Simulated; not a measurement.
# B on Zr(0001): change of the work function

How does B on the fcc site change the work function of Zr(0001) as the layer fills?

Main program and level: unnamed code; plane-wave DFT, PBE, built-in PAW.

## Step 1: Starting point

The cell holds 4 atoms: 4 Zr. Cell: a = 3.230 Å, b = 3.230 Å, c = 25.718 Å, α = 90.0°, β = 90.0°, γ = 60.0°. Vacuum lies along c.

## Step 2: The clean slab

The bare slab comes first, as the zero from which every change is counted. The two lowest layers are held at bulk places and the upper ones relax. The dipole correction removes the false field that a one-sided slab makes across the periodic vacuum, so each face gets a flat vacuum level of its own.

The input, input.yaml:

```yaml
crystal:
  lattice:
    - [3.23, 0.0, 0.0]
    - [1.615, 2.7972620542, 0.0]
    - [0.0, 0.0, 25.718085]
  atoms:
    - { symbol: Zr, position: [0.6666666667, 0.6666666667, 0.3499482951] }
    - { symbol: Zr, position: [0.0, 0.0, 0.449982765] }
    - { symbol: Zr, position: [0.6666666667, 0.6666666667, 0.550017235] }
    - { symbol: Zr, position: [0.0, 0.0, 0.6500517049] }
kpoints:
  mp_grid: { grid: [12, 12, 1] }
hamiltonian:
  xc: pbe
scf:
  occupations: { method: fermi_dirac, width: 0.1 }
  convergence: { dr2_threshold: 1.0e-08 }
efield:
  axis: 3
  dipole_correction: true
  ramp_position: 0.97
  ramp_width: 0.06
relax:
  f_tol: 0.02
  max_steps: 60
  constraints: [{ sites: [0, 1] }]
output:
  write_potential: true
  write_density: true
  volumetric_format: npy
```

On the command line:

```bash
dft run input.yaml --threads 4 --pin off --max-ram 16384MiB --backend cpu --events-out ev --progress --plain --runs-dir out
```

Numbers of over 12 decimals in the logs are rounded to 6 here.

The log of the run:

```text
Engine: dft, aarch64-unknown-linux-gnu
Pseudopotentials: kind: paw
Pseudopotential: Zr, paw, valence charge 12, recommended cutoff 420 eV (normal), Zr.paw
Functional definition: PBE
  parameter kappa = 0.804
  parameter beta = 0.066725
  exchange = pbe_x(kappa = kappa, mu = beta*pi^2/3)
  correlation = pbe_c(beta = beta)
Crystal: 4 atoms, lattice volume = 232.367 Å³
Basis set: ecut = 420 eV, 4609 PW (Γ), exchange–correlation on 48×48×360 points (8 copies of the dense FFT grid, shifted against one another)
Bands: 29, of which v1, the nominal top of the filled ones, is band 24 counted from 1 (23 counted from 0)
Symmetry: 6 space group operations
k-points: 19 of 144 (time reversal used)
Non-local potential: Zr, projectors of the file, l = 0: 3, l = 1: 2, l = 2: 2, l = 3: 2
PAW form: soft (Blöchl's): semilocal exchange-correlation on the pseudo side does not see the compensation charge
PAW one-centre angular grid: Zr, 590 points (default); XC on 64 Gauss nodes
Initial density: superposition of atomic densities (neutral atoms: chi_scale 0, normalization atom), corrected by the library's trained network
Initial wavefunctions: pseudopotential atomic-orbital guess
Functional: x = pbe(κ = 0.804, μ = 0.219515), c = pbe(β = 0.066725)
SCF iter   1: F=—  HF=-16733.557492 eV  |F-HF|=—  |Δ(HF+E_count)|=         —  Δρ=4.44e-3  dr2=5.33e-1  ethr=1.77e-3  p=-0.000 e·Å  D=-3.08e-14 V/Å  ΔV_dip=0.00 eV  dr2_dipole=1.07e-7  V_vac-E_F(+/−)=4.13/4.13 eV  ⟨swp⟩=5.6  Hψ=5350  notcnv=0
efield: sawtooth ramp at fractional position 0.9700 (set: `efield.ramp_position`, or a place that a band, a saddle search or an elastic batch's reference lends), width 0.0600; the density the first Hamiltonian is built on has a dipole p = -0.000 e·Å; the dipole correction subtracts the counter field D = -3.08e-14 V/Å, which shifts the + side's vacuum level by +0.00 eV against the − side's; the planar-averaged density in the ramp window peaks in size at 2.6e-5 e/Å³
automatic band count: the SCF goes on with 34 bands, as 29 were too few: the levels above may hold too much charge
preconditioner: auto → LDOS  [metal: Δε(μ)=0.039 eV  Ē_g=3.166 eV  σ=0.100 eV  W_gap=0.10  n_scr=16 (ndim 8)  ℏωp=9.7 eV  f_vac=0.521  D(μ)=7.16/eV (n_scr^D=48)  β→1.0]
SCF iter   2: F=—  HF=-16733.547518 eV  |F-HF|=—  |Δ(HF+E_count)|=   9.97e-3  Δρ=1.07e-3  dr2=7.25e-3  ethr=1.11e-3  p=0.000 e·Å  D=1.44e-5 V/Å  ΔV_dip=-0.00 eV  dr2_dipole=5.05e-9  V_vac-E_F(+/−)=4.15/4.15 eV  ⟨swp⟩=1.6  Hψ=814  notcnv=0
SCF iter   3: F=—  HF=-16733.548011 eV  |F-HF|=—  |Δ(HF+E_count)|=   4.93e-4  Δρ=4.15e-4  dr2=2.47e-3  ethr=1.51e-5  p=0.000 e·Å  D=3.77e-6 V/Å  ΔV_dip=-0.00 eV  dr2_dipole=2.22e-8  V_vac-E_F(+/−)=4.17/4.17 eV  ⟨swp⟩=2.7  Hψ=1033  notcnv=0
SCF iter   4: F=—  HF=-16733.548012 eV  |F-HF|=—  |Δ(HF+E_count)|=   1.52e-6  Δρ=1.52e-4  dr2=1.70e-4  ethr=5.15e-6  p=0.000 e·Å  D=2.33e-6 V/Å  ΔV_dip=-0.00 eV  dr2_dipole=5.95e-9  V_vac-E_F(+/−)=4.17/4.17 eV  ⟨swp⟩=1.5  Hψ=817  notcnv=0
SCF iter   5: F=—  HF=-16733.548028 eV  |F-HF|=—  |Δ(HF+E_count)|=   1.60e-5  Δρ=4.96e-5  dr2=8.65e-6  ethr=3.55e-7  p=0.000 e·Å  D=5.99e-7 V/Å  ΔV_dip=-0.00 eV  dr2_dipole=1.25e-10  V_vac-E_F(+/−)=4.18/4.18 eV  ⟨swp⟩=2.2  Hψ=881  notcnv=0
SCF iter   6: F=—  HF=-16733.547888 eV  |F-HF|=—  |Δ(HF+E_count)|=   1.41e-4  Δρ=1.68e-5  dr2=1.31e-6  ethr=1.80e-8  p=0.000 e·Å  D=4.17e-7 V/Å  ΔV_dip=-0.00 eV  dr2_dipole=6.41e-11  V_vac-E_F(+/−)=4.18/4.18 eV  ⟨swp⟩=2.1  Hψ=956  notcnv=0
SCF iter   7: F=—  HF=-16733.547888 eV  |F-HF|=—  |Δ(HF+E_count)|=   6.91e-7  Δρ=5.91e-6  dr2=1.27e-7  ethr=2.73e-9  p=0.000 e·Å  D=1.54e-7 V/Å  ΔV_dip=-0.00 eV  dr2_dipole=2.77e-11  V_vac-E_F(+/−)=4.18/4.18 eV  ⟨swp⟩=2.0  Hψ=906  notcnv=0
SCF iter   8: F=-16733.547888 eV  HF=-16733.547888 eV  |F-HF|=4.81e-8  |Δ(HF+E_count)|=   6.78e-8  Δρ=1.61e-6  dr2=6.81e-9  ethr=2.08e-11  p=0.000 e·Å  D=8.39e-8 V/Å  ΔV_dip=-0.00 eV  dr2_dipole=3.85e-12  V_vac-E_F(+/−)=4.18/4.18 eV  ⟨swp⟩=7.9  Hψ=4633  notcnv=0
SCF 1 converged in 8 iterations: F = -16733.547888 eV  dr2 = 6.81e-9
  greatest PAW one-centre occupation: 0.996 electrons in one spin orbital (limit 2), on the Zr atom at site 0 (counted from 0), in its partial waves of l = 0
relax step   1: F+E_penalty+E_count = -16733.54788850 eV  Δ(F+E_penalty+E_count) = +0.000e0 eV  max|allowed force component| = 6.086e-1 eV/Å  Δτ_max = 0.0000 Å  (8 SCF iters, accepted)
Bands: 34, of which v1, the nominal top of the filled ones, is band 24 counted from 1 (23 counted from 0)
Initial density: handed on by an earlier stage of this run
Initial wavefunctions: those handed on with the density
SCF iter   1: F=—  HF=-16733.682250 eV  |F-HF|=—  |Δ(HF+E_count)|=         —  Δρ=8.16e-3  dr2=2.95e0  ethr=3.10e-3  p=0.000 e·Å  D=2.63e-8 V/Å  ΔV_dip=-0.00 eV  dr2_dipole=4.96e-1  V_vac-E_F(+/−)=4.17/4.17 eV  ⟨swp⟩=3.9  Hψ=1617  notcnv=1
efield: sawtooth ramp at fractional position 0.9700 (set: `efield.ramp_position`, or a place that a band, a saddle search or an elastic batch's reference lends), width 0.0600; the density the first Hamiltonian is built on has a dipole p = 0.000 e·Å; the dipole correction subtracts the counter field D = 2.63e-8 V/Å, which shifts the + side's vacuum level by -0.00 eV against the − side's; the planar-averaged density in the ramp window peaks in size at 6.6e-7 e/Å³
preconditioner: auto → LDOS  [metal: Δε(μ)=0.013 eV  Ē_g=3.209 eV  σ=0.100 eV  W_gap=0.03  n_scr=16 (ndim 8)  ℏωp=9.7 eV  f_vac=0.523  D(μ)=6.61/eV (n_scr^D=36)  β→1.0]
SCF iter   2: F=—  HF=-16733.583618 eV  |F-HF|=—  |Δ(HF+E_count)|=   9.86e-2  Δρ=3.85e-3  dr2=1.51e-1  ethr=3.10e-3  p=0.006 e·Å  D=4.52e-3 V/Å  ΔV_dip=-0.12 eV  dr2_dipole=7.53e-3  V_vac-E_F(+/−)=4.08/4.19 eV  ⟨swp⟩=2.1  Hψ=1007  notcnv=0
SCF iter   3: F=—  HF=-16733.575182 eV  |F-HF|=—  |Δ(HF+E_count)|=   8.44e-3  Δρ=1.72e-3  dr2=3.30e-2  ethr=3.14e-4  p=0.002 e·Å  D=1.91e-3 V/Å  ΔV_dip=-0.05 eV  dr2_dipole=1.60e-3  V_vac-E_F(+/−)=4.14/4.19 eV  ⟨swp⟩=2.1  Hψ=1085  notcnv=0
SCF iter   4: F=—  HF=-16733.570450 eV  |F-HF|=—  |Δ(HF+E_count)|=   4.73e-3  Δρ=3.20e-4  dr2=1.62e-3  ethr=6.87e-5  p=0.003 e·Å  D=2.32e-3 V/Å  ΔV_dip=-0.06 eV  dr2_dipole=6.30e-4  V_vac-E_F(+/−)=4.12/4.18 eV  ⟨swp⟩=2.2  Hψ=884  notcnv=0
SCF iter   5: F=—  HF=-16733.570491 eV  |F-HF|=—  |Δ(HF+E_count)|=   4.15e-5  Δρ=8.70e-5  dr2=4.19e-5  ethr=3.38e-6  p=0.003 e·Å  D=2.22e-3 V/Å  ΔV_dip=-0.06 eV  dr2_dipole=8.73e-12  V_vac-E_F(+/−)=4.13/4.18 eV  ⟨swp⟩=1.8  Hψ=842  notcnv=0
[...]
SCF iter   2: F=—  HF=-16733.588226 eV  |F-HF|=—  |Δ(HF+E_count)|=   1.75e-2  Δρ=1.52e-3  dr2=1.85e-2  ethr=1.00e-3  p=0.000 e·Å  D=1.96e-4 V/Å  ΔV_dip=-0.01 eV  dr2_dipole=1.41e-3  V_vac-E_F(+/−)=4.18/4.18 eV  ⟨swp⟩=2.1  Hψ=746  notcnv=0
SCF iter   3: F=—  HF=-16733.587671 eV  |F-HF|=—  |Δ(HF+E_count)|=   5.55e-4  Δρ=9.07e-4  dr2=7.70e-3  ethr=3.86e-5  p=0.002 e·Å  D=1.21e-3 V/Å  ΔV_dip=-0.03 eV  dr2_dipole=1.55e-4  V_vac-E_F(+/−)=4.15/4.18 eV  ⟨swp⟩=2.0  Hψ=1095  notcnv=0
SCF iter   4: F=—  HF=-16733.586446 eV  |F-HF|=—  |Δ(HF+E_count)|=   1.23e-3  Δρ=2.74e-4  dr2=8.39e-4  ethr=1.60e-5  p=0.001 e·Å  D=8.17e-4 V/Å  ΔV_dip=-0.02 eV  dr2_dipole=2.72e-5  V_vac-E_F(+/−)=4.16/4.18 eV  ⟨swp⟩=2.4  Hψ=905  notcnv=0
SCF iter   5: F=—  HF=-16733.586352 eV  |F-HF|=—  |Δ(HF+E_count)|=   9.43e-5  Δρ=8.20e-5  dr2=6.18e-5  ethr=1.75e-6  p=0.001 e·Å  D=5.20e-4 V/Å  ΔV_dip=-0.01 eV  dr2_dipole=1.67e-7  V_vac-E_F(+/−)=4.17/4.18 eV  ⟨swp⟩=2.2  Hψ=858  notcnv=0
SCF iter   6: F=—  HF=-16733.586339 eV  |F-HF|=—  |Δ(HF+E_count)|=   1.30e-5  Δρ=1.74e-5  dr2=2.75e-6  ethr=1.29e-7  p=0.001 e·Å  D=4.48e-4 V/Å  ΔV_dip=-0.01 eV  dr2_dipole=4.52e-8  V_vac-E_F(+/−)=4.17/4.18 eV  ⟨swp⟩=2.4  Hψ=943  notcnv=0
SCF iter   7: F=—  HF=-16733.586204 eV  |F-HF|=—  |Δ(HF+E_count)|=   1.35e-4  Δρ=3.61e-6  dr2=7.09e-8  ethr=5.73e-9  p=0.001 e·Å  D=4.12e-4 V/Å  ΔV_dip=-0.01 eV  dr2_dipole=1.38e-8  V_vac-E_F(+/−)=4.17/4.18 eV  ⟨swp⟩=2.2  Hψ=939  notcnv=0
SCF iter   8: F=-16733.586204 eV  HF=-16733.586204 eV  |F-HF|=4.09e-9  |Δ(HF+E_count)|=   3.16e-8  Δρ=1.22e-6  dr2=9.28e-9  ethr=2.08e-11  p=0.001 e·Å  D=4.07e-4 V/Å  ΔV_dip=-0.01 eV  dr2_dipole=1.17e-9  V_vac-E_F(+/−)=4.17/4.18 eV  ⟨swp⟩=9.7  Hψ=4356  notcnv=0
SCF 3 converged in 8 iterations: F = -16733.586204 eV  dr2 = 9.28e-9
relax step   3: F+E_penalty+E_count = -16733.58620364 eV  Δ(F+E_penalty+E_count) = -1.585e-2 eV  max|allowed force component| = 5.321e-2 eV/Å  Δτ_max = 0.0631 Å  (8 SCF iters, accepted)
SCF iter   1: F=—  HF=-16733.587053 eV  |F-HF|=—  |Δ(HF+E_count)|=         —  Δρ=4.83e-4  dr2=5.16e-3  ethr=3.16e-4  p=0.001 e·Å  D=4.07e-4 V/Å  ΔV_dip=-0.01 eV  dr2_dipole=1.05e-5  V_vac-E_F(+/−)=4.17/4.18 eV  ⟨swp⟩=2.0  Hψ=1029  notcnv=0
efield: sawtooth ramp at fractional position 0.9700 (set: `efield.ramp_position`, or a place that a band, a saddle search or an elastic batch's reference lends), width 0.0600; the density the first Hamiltonian is built on has a dipole p = 0.001 e·Å; the dipole correction subtracts the counter field D = 4.07e-4 V/Å, which shifts the + side's vacuum level by -0.01 eV against the − side's; the planar-averaged density in the ramp window peaks in size at 5.7e-7 e/Å³
preconditioner: auto → LDOS  [metal: Δε(μ)=0.004 eV  Ē_g=3.183 eV  σ=0.100 eV  W_gap=0.01  n_scr=16 (ndim 8)  ℏωp=9.7 eV  f_vac=0.522  D(μ)=6.82/eV (n_scr^D=48)  β→1.0]
SCF iter   2: F=—  HF=-16733.586760 eV  |F-HF|=—  |Δ(HF+E_count)|=   2.92e-4  Δρ=2.72e-4  dr2=1.00e-3  ethr=1.08e-5  p=0.001 e·Å  D=9.51e-4 V/Å  ΔV_dip=-0.02 eV  dr2_dipole=2.26e-5  V_vac-E_F(+/−)=4.15/4.18 eV  ⟨swp⟩=2.1  Hψ=911  notcnv=0
SCF iter   3: F=—  HF=-16733.586702 eV  |F-HF|=—  |Δ(HF+E_count)|=   5.86e-5  Δρ=8.73e-5  dr2=6.36e-5  ethr=2.09e-6  p=0.001 e·Å  D=6.71e-4 V/Å  ΔV_dip=-0.02 eV  dr2_dipole=7.28e-7  V_vac-E_F(+/−)=4.16/4.18 eV  ⟨swp⟩=2.1  Hψ=839  notcnv=0
SCF iter   4: F=—  HF=-16733.586682 eV  |F-HF|=—  |Δ(HF+E_count)|=   1.96e-5  Δρ=2.43e-5  dr2=2.38e-6  ethr=1.32e-7  p=0.001 e·Å  D=6.62e-4 V/Å  ΔV_dip=-0.02 eV  dr2_dipole=5.94e-9  V_vac-E_F(+/−)=4.16/4.18 eV  ⟨swp⟩=2.1  Hψ=1056  notcnv=0
SCF iter   5: F=—  HF=-16733.586552 eV  |F-HF|=—  |Δ(HF+E_count)|=   1.30e-4  Δρ=6.36e-6  dr2=2.66e-7  ethr=4.97e-9  p=0.001 e·Å  D=6.28e-4 V/Å  ΔV_dip=-0.02 eV  dr2_dipole=1.02e-11  V_vac-E_F(+/−)=4.16/4.18 eV  ⟨swp⟩=2.1  Hψ=870  notcnv=0
SCF iter   6: F=—  HF=-16733.586552 eV  |F-HF|=—  |Δ(HF+E_count)|=   9.85e-8  Δρ=2.51e-6  dr2=6.71e-8  ethr=5.53e-10  p=0.001 e·Å  D=6.03e-4 V/Å  ΔV_dip=-0.02 eV  dr2_dipole=4.48e-9  V_vac-E_F(+/−)=4.16/4.18 eV  ⟨swp⟩=2.4  Hψ=942  notcnv=0
SCF iter   7: F=-16733.586552 eV  HF=-16733.586552 eV  |F-HF|=1.46e-9  |Δ(HF+E_count)|=   6.63e-9  Δρ=9.70e-7  dr2=6.97e-9  ethr=2.08e-11  p=0.001 e·Å  D=5.86e-4 V/Å  ΔV_dip=-0.02 eV  dr2_dipole=4.64e-10  V_vac-E_F(+/−)=4.16/4.18 eV  ⟨swp⟩=6.9  Hψ=4304  notcnv=0
SCF 4 converged in 7 iterations: F = -16733.586552 eV  dr2 = 6.97e-9
relax step   4: F+E_penalty+E_count = -16733.58655243 eV  Δ(F+E_penalty+E_count) = -3.488e-4 eV  max|allowed force component| = 8.148e-3 eV/Å  Δτ_max = 0.0117 Å  (7 SCF iters, accepted)
NSCF: frozen V_eff on 19 k-points
the band table was solved once a step of the walk had ended and its energy, with any forces and stress, was formed, with the checks that follow a solve (2926 applications of the Hamiltonian). They found nothing against the state; the energy, forces and stress were not computed again (output.eigenvalues in the input reference)
WARN: The input density's exchange-correlation potential varies sharply where the density is thin. Do not read a vacuum level from v_tot or v_xc, or from such a field of the output density. On a cell that repeats whose density bears no net charge and no dipole along the vacuum's axis use v_es (v_loc + v_h of the components); under efield.dipole_correction with no amplitude use v_es + v_field, which holds any external [...]
SCF converged after 7 iterations
Free energy (F): -16733.586552 eV
Harris-Foulkes:  -16733.586552 eV  (|F-HF|=1.46e-9)
Internal energy: -16733.365929 eV  (E = F + TS)
E sigma→0 (E₀):  -16733.476241 eV
Entropy (-TS):   -0.220623 eV (-55.156 meV/atom)
Fermi energy:    3.221640 eV
Dipole field:    D = 0.000559 V/Å  (p = 0.000718 e·Å, saw-weighted, corrected)
Work function:   Φ+ = 4.1653 eV   Φ− = 4.1797 eV
Levels:          The Fermi level and band energies are counted from a zero that moves with the ramp; work functions are not
--- Per-component energies (eV) ---
  E_band       = -903.791514
  E_kinetic    = 1326.002279
  E_local      = -39066.160198  (includes V_loc(G=0)·N_el)
  E_nonlocal   = 323.579393
  E_hartree    = 18796.930185
  E_xc         = -642.831300
  E_vxc        = -758.598660  (∫ρ·V_xc dr)
  E_paw        = -11816.668412  (= ΣΔE_a)
  E_vpaw       = -322.475559  (= ΣTr[D̂ρ^β])
  E_aug_tail   = 0.000098  (compensation charges beyond the density's cutoff)
  E_efield     = 0.000000  (sawtooth field / dipole correction)
  E_vefield    = -0.000443  (∫n·V_field dr)
  E_ewald      = 14345.782025
  E_smearing   = -0.220623  (= −TS)
  E_closure    = 0.000000  (closes the sum)
  Σ components = -16733.586552   (vs F -16733.586552, Δ=0.00e0)
--- Forces (eV/Å), atoms counted from 1 ---
  atom   1  Zr     0.00000000    -0.00000000     0.45026778
  atom   2  Zr    -0.00000000     0.00000000    -0.44766616
  atom   3  Zr     0.00000000    -0.00000000    -0.00814794
  atom   4  Zr     0.00000000     0.00000000     0.00554617
  max |Σ_I F_I| component: 1.43e-7 eV/Å
--- Band table (eV; the first three rows and the last of 19) ---
  k-point 0: bands = [... 20 lower, 2.9732, 3.2750, 3.7893, 3.8564, 3.9939, 3.9939, 4.0865, 4.0865, ... 6 higher]
  k-point 1: bands = [... 20 lower, 2.8778, 3.2564, 3.5627, 3.6203, 3.8534, 3.9788, 4.1411, 4.2093, ... 6 higher]
  k-point 2: bands = [... 20 lower, 2.5727, 2.9194, 3.0801, 3.3553, 3.5026, 3.6525, 4.0458, 4.2786, ... 6 higher]
  k-point 18: bands = [... 20 lower, 2.1808, 2.4031, 2.4729, 3.2680, 3.2803, 3.3333, 3.3858, 3.4952, ... 6 higher]
--- Relaxed structure (4 steps of the walk, 4 accepted, 0 SCFs on fresh bases) ---
  F+E_penalty+E_count = -16733.58655243 eV   max|allowed force component| = 8.148e-3 eV/Å
  atoms:
    - { symbol: Zr, position: [0.666667, 0.666667, 0.3499482951] }
    - { symbol: Zr, position: [0.0, 0.0, 0.449982765] }
    - { symbol: Zr, position: [0.666667, 0.666667, 0.553889] }
    - { symbol: Zr, position: [-1.312544850788687e-18, -4.428137159959304e-19, 0.648750] }
```

Elapsed: 13 s, on 4 threads of Arm Neoverse V1, shared host; peak memory 0.58 GiB; 48 s of CPU time.

Relaxation path:

| step | energy less that of the first step (eV) | largest force component (eV/Å) |
| --- | --- | --- |
| 1 | 0.0000 | 0.6086 |
| 2 | -0.0225 | 0.4689 |
| 3 | -0.0383 | 0.0532 |
| 4 | -0.0387 | 0.0081 |

The run keeps the 6 symmetry operations that it works with, so distortions that break them were not tested.

The atoms that moved most (Å):

| atom | dx | dy | dz | length |
| --- | --- | --- | --- | --- |
| Zr3 | 0.000 | 0.000 | 0.100 | 0.100 |
| Zr4 | 0.000 | 0.000 | -0.033 | 0.033 |

This step gave:

* energy at zero smearing: -16733.4762 eV
* work function, upper face: 4.165 eV
* dipole along the normal: 7.18e-4 e·Å

Running mean over 2.573 Å of the planar mean; the ramp of the sawtooth is left out. Table of electron's electrostatic potential energy less the Fermi level by z:

z (Å), electron's electrostatic potential energy less the Fermi level (eV) and a bar from the least value:
```
        4       4.18 ##############################
        5       4.15 ##############################
        6       3.92 #############################
        7       2.15 #########################
        8      -5.14 #########
        9      -8.45 #
       10      -8.32 ##
       11      -8.29 ##
       12      -8.16 ##
       13      -7.60 ###
       14      -8.25 ##
       15      -9.02 
       16      -9.04 
       17      -8.19 ##
       18      -2.56 ###############
       19       3.09 ############################
       20       4.03 ##############################
       21       4.15 ##############################
       22       4.16 ##############################
```

The relaxation took 4 steps and lowered the energy by 0.039 eV; the largest force on the free atoms ends at 0.0081 eV/Å.

The work function of the upper face is 4.17 eV.

[end of part 1 of 4]

[Logs are printed without paths, hosts, clocks, repeated set-up lines and the standing remarks that a program may print on its own settings, such as how far it seeks lower states.]

[Hosts, paths, dates, database ids (printed as entryN), source tags and the programs' standing remarks are cut or masked in the printed files.]

[Maps of the electrostatic potential energy from the program leave out the sawtooth potential of an applied field or a dipole correction, so their vacuum need not be flat; planar profiles and work functions include it.]
